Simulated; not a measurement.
# Magnetic starts on YCoO2 in a distorted infinite layer structure

Several magnetic starts are tried on YCoO2 in a distorted infinite layer structure.

Calculated with an electronic-structure code; PBE with U = 2.8 eV on Co d, ortho-atomic projectors; plane waves, U on orthogonalised atomic orbitals unless named otherwise, collinear spin, no spin–orbit coupling.

Most raw output is cut from this account.

In doubt: warnings of the run leave room for a lower electronic state (in some of the runs), so energies may not be the lowest and differences between runs may mislead.

### Step 1. The structure

It takes space group Pmmm (No. 47, orthorhombic). Conventional cell: a = 3.135 Å, b = 3.761 Å, c = 3.772 Å, α = 90.00°, β = 90.00°, γ = 90.00°. Nearest to Y lie 8 O at 2.45 Å. Nearest to Co lie 4 O at 1.88 to 1.89 Å. O has 2 Co at 1.89 Å and 4 Y at 2.45 Å nearest. Nearest to O lie 2 Co at 1.88 Å and 4 Y at 2.45 Å. infinite layer prototype, lattice guessed from radii. Farther neighbours and most contacts between anions are not listed.

This cell was built for the study (infinite layer prototype, lattice guessed from radii), not taken from an experiment; the compound need not form in this structure.

The cell was relaxed beforehand under PBEsol with U = 3.5 eV on Co d, ortho-atomic projectors, from parallel moments.

### Step 2. Which atoms carry moments

One run in the crystal's own cell, under PBE with U = 2.8 eV on Co d, ortho-atomic projectors, shows which elements keep a moment. Transition or f elements with 0.3 μB or more enter the spin model; moments induced on other atoms do not.

Input file input.yaml:

```yaml
crystal:
  lattice:
    - [3.771653314, 7.0e-09, 0.0]
    - [-7.0e-09, 3.760674766, 8.2e-08]
    - [0.0, -6.9e-08, 3.134586295]
  atoms:
    - { symbol: "Y", position: [0.5, 0.5, 0.5] }
    - { symbol: Co, position: [0.0, 0.0, 0.0], spin: 3.0 }
    - { symbol: O, position: [0.5, 0.0, 0.0] }
    - { symbol: O, position: [0.0, 0.5, 0.0] }
magnetization:
  spin_polarized: true
kpoints:
  mp_grid: { grid: [7, 7, 8] }
hamiltonian:
  xc: pbe
  hubbard:
    sites: [{ species: Co, l: d, u_eff: 2.8 }]
    projectors: ortho-atomic
scf:
  occupations: { method: fermi_dirac, width: 0.05 }
output:
  eigenvalues: true
```

Command:

```bash
dft run input.yaml --threads 4 --pin off --max-ram 8192MiB --backend cpu --events-out ev --progress --plain --runs-dir out
```

It took 3.4 min on 4 threads of Arm Neoverse V1, shared host; peak memory 1.5 GiB.

Spin moment in the sphere by atom:

```csv
atom,spin moment in the sphere (μB)
Y1,-0.0024
Co2,0.0815
O3,-0.0091
O4,0.0015
```

The run ends weakly magnetic; no element reaches 0.3 μB.

### Step 3. Parallel start

The parallel start is run again with a narrower occupation width, which is kinder to small moments.

Changes to input.yaml since step 2:

```diff
@@ -20,3 +20,3 @@
 scf:
-  occupations: { method: fermi_dirac, width: 0.05 }
+  occupations: { method: fermi_dirac, width: 0.04 }
 output:
```

It took 2.8 min on 4 threads; peak memory 1.5 GiB.

Spin moment in the sphere by atom:

```csv
atom,spin moment in the sphere (μB)
Y1,-0.0025
Co2,0.0810
O3,-0.0091
O4,0.0016
```

The run ends weakly magnetic.

### Step 4. Compensated q=(1/2,1/2,0) +− start

Some crystals lose a parallel moment but keep an opposed one, so this pattern is tried.

input.yaml, the sections that differ from step 3:

```yaml
crystal:
  lattice:
    - [7.543306628, 1.4e-08, 0.0]
    - [3.771653307, 3.760674773, 8.2e-08]
    - [0.0, -6.9e-08, 3.134586295]
  atoms:
    - { symbol: "Y", position: [0.0, 0.5, 0.5] }
    - { symbol: "Y", position: [0.5, 0.5, 0.5] }
    - { symbol: Co, position: [0.0, 0.0, 0.0], spin: 3.0 }
    - { symbol: Co, position: [0.5, 0.0, 0.0], spin: -3.0 }
    - { symbol: O, position: [0.25, 0.0, 0.0] }
    - { symbol: O, position: [0.75, 0.0, 0.0] }
    - { symbol: O, position: [0.75, 0.5, 0.0] }
    - { symbol: O, position: [0.25, 0.5, 0.0] }
output:
  eigenvalues: true
  write_density: true
  write_potential: true
  elf: true
  volumetric_format: npy
# magnetization, kpoints, hamiltonian, scf: as in step 3
```

Elapsed: 7.3 min, on 4 threads; peak memory 5.4 GiB.

The run was stopped unfinished when the time set aside for it ran out, so what it printed is not taken as a result.

### Step 5. Compensated q=(0,1/2,1/2) +− start

input.yaml, the sections that differ from step 4:

```yaml
crystal:
  lattice:
    - [3.771653314, 7.0e-09, 0.0]
    - [-1.4e-08, 7.521349532, 1.64e-07]
    - [-7.0e-09, 3.760674697, 3.134586377]
  atoms:
    - { symbol: "Y", position: [0.5, 0.0, 0.5] }
    - { symbol: "Y", position: [0.5, 0.5, 0.5] }
    - { symbol: Co, position: [0.0, 0.0, 0.0], spin: 3.0 }
    - { symbol: Co, position: [0.0, 0.5, 0.0], spin: -3.0 }
    - { symbol: O, position: [0.5, 0.0, 0.0] }
    - { symbol: O, position: [0.5, 0.5, 0.0] }
    - { symbol: O, position: [0.0, 0.25, 0.0] }
    - { symbol: O, position: [0.0, 0.75, 0.0] }
kpoints:
  mp_grid: { grid: [7, 8, 8] }
output:
  eigenvalues: true
# magnetization, hamiltonian, scf: as in step 4
```

The job ended after 6.4 min (4 threads; peak memory 3.6 GiB).

The run was stopped unfinished when the time set aside for it ran out, so what it printed is not taken as a result.

### Step 6. Results

```
start “parallel +” : weakly magnetic, largest moment 0.081 μB, 0.0 meV an atom
```

YCoO2 in a distorted infinite layer structure kept no moment of 0.3 μB in the first parallel run. Of the further starts the lowest ends weakly magnetic, with moments up to 0.08 μB. Moments of this size hang on the mesh and the occupation width. Energies are taken at zero occupation width, and those of different cells carry their own mesh errors. The cell was built from a prototype and relaxed; a distortion that needs a larger cell, or another structure that the compound may prefer, is not captured.

[Logs and program files are shortened in this print: banners, set-up blocks, solver, clock and traceback lines can be left out without a mark of their own.]

[Logs are printed without paths, hosts, clocks, repeated set-up lines and the standing remarks that a program may print on its own settings, such as how far it seeks lower states.]

[Hosts, paths, dates, database ids (printed as entryN), source tags and the programs' standing remarks are cut or masked in the printed files.]

[Where a cell is said to come from a database of computed structures, the database is the Materials Project.]
